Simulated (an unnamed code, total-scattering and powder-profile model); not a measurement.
## One structure, several PDFs: LiCu₂Se₂

Space group I4/mmm (no. 139), a = 3.6596 Å, c = 13.1407 Å.

| site | atom | x | y | z |
| --- | --- | --- | --- | --- |
| 4e | Se | 1/2 | 1/2 | 0.1271 |
| 4d | Cu | 1/2 | 0 | 1/4 |
| 2a | Li | 0 | 0 | 0 |

A made-up structure: cell and coordinates come from a PBEsol relaxation of a made-up starting structure.

Simulated PDF in the usual small-box form: Gaussian pair peaks weighted by bi bj/⟨b⟩² (atomic numbers for X-rays), the baseline −4πρ₀r, resolution damping and a Fourier cut at Qmax. Base settings: X-ray weights (bi = Z), Uiso Se 0.004, Cu 0.0042, Li 0.0068 Å², Qmax 24 Å⁻¹, Qdamp 0.02 Å⁻¹, Qbroad 0 Å⁻¹, δ₂ 1 Å², r up to 15.0 Å.

Maxima of clear prominence from the shortest distance on (24 at most), r in Å (G in Å⁻²): 2.47 (8.3), 3.30 (-1.2), 3.66 (3.3), 4.40 (6.2), 5.23 (3.7), 5.76 (2.2), 6.45 (2.6), 6.75 (2.4), 7.07 (1.1), 7.38 (1.3), 7.70 (1.1), 8.24 (5.6), 8.77 (5.5), 9.26 (3.5), 9.89 (1.9), 10.45 (6.5), 11.10 (3.5), 11.45 (3.8), 12.25 (5.8), 12.79 (2.9), 13.29 (5.4), 13.70 (0.5), 14.45 (2.9), 14.75 (4.7).

Change: Uiso to Se 0.008, Cu 0.0084, Li 0.0136.

Maxima: 2.47 (6.3), 3.66 (1.9), 4.39 (4.0), 5.22 (2.2), 5.75 (0.6), 6.50 (1.8), 7.39 (0.2), 8.26 (4.0), 8.79 (3.0), 9.21 (2.4), 9.92 (0.5), 10.44 (4.2), 11.13 (2.2), 11.43 (2.5), 12.27 (3.6), 12.75 (1.5), 13.30 (3.0), 13.69 (-0.5), 14.71 (3.4). Against the base, the maximum nearest 2.47 Å goes from 8.3 to 6.3 Å⁻² (shells may merge or split there), the r.m.s. of G beyond 10.5 Å goes from 3.12 to 2.38 and the largest change of G is -2.5 Å⁻², at 8.8 Å. Widths go as √(Ui + Uj), so peaks sink and close shells merge.

Change: Uiso to Se 0.016, Cu 0.0168, Li 0.0272.

Maxima: 2.47 (4.3), 3.65 (0.7), 4.36 (2.3), 5.19 (1.0), 5.75 (-0.4), 6.61 (1.5), 8.26 (2.2), 8.86 (1.8), 10.41 (2.3), 11.31 (1.9), 12.32 (2.1), 13.32 (1.2), 14.63 (2.8). Against the base, the maximum nearest 2.47 Å goes from 8.3 to 4.3 Å⁻² (shells may merge or split there), the r.m.s. of G beyond 10.5 Å goes from 3.12 to 1.75 and the largest change of G is -4.3 Å⁻², at 10.4 Å. Widths go as √(Ui + Uj), so peaks sink and close shells merge.

Measured cost of a run of the study that this comes from (unnamed code, cell relaxation, PBEsol, spin-polarised, LiCu2Se2, 5 atoms, k-mesh 10×10×10, cutoff 420 eV): 93 s on 4 threads of Arm Neoverse V1, shared host.

[A formula made up here can match a known compound.]
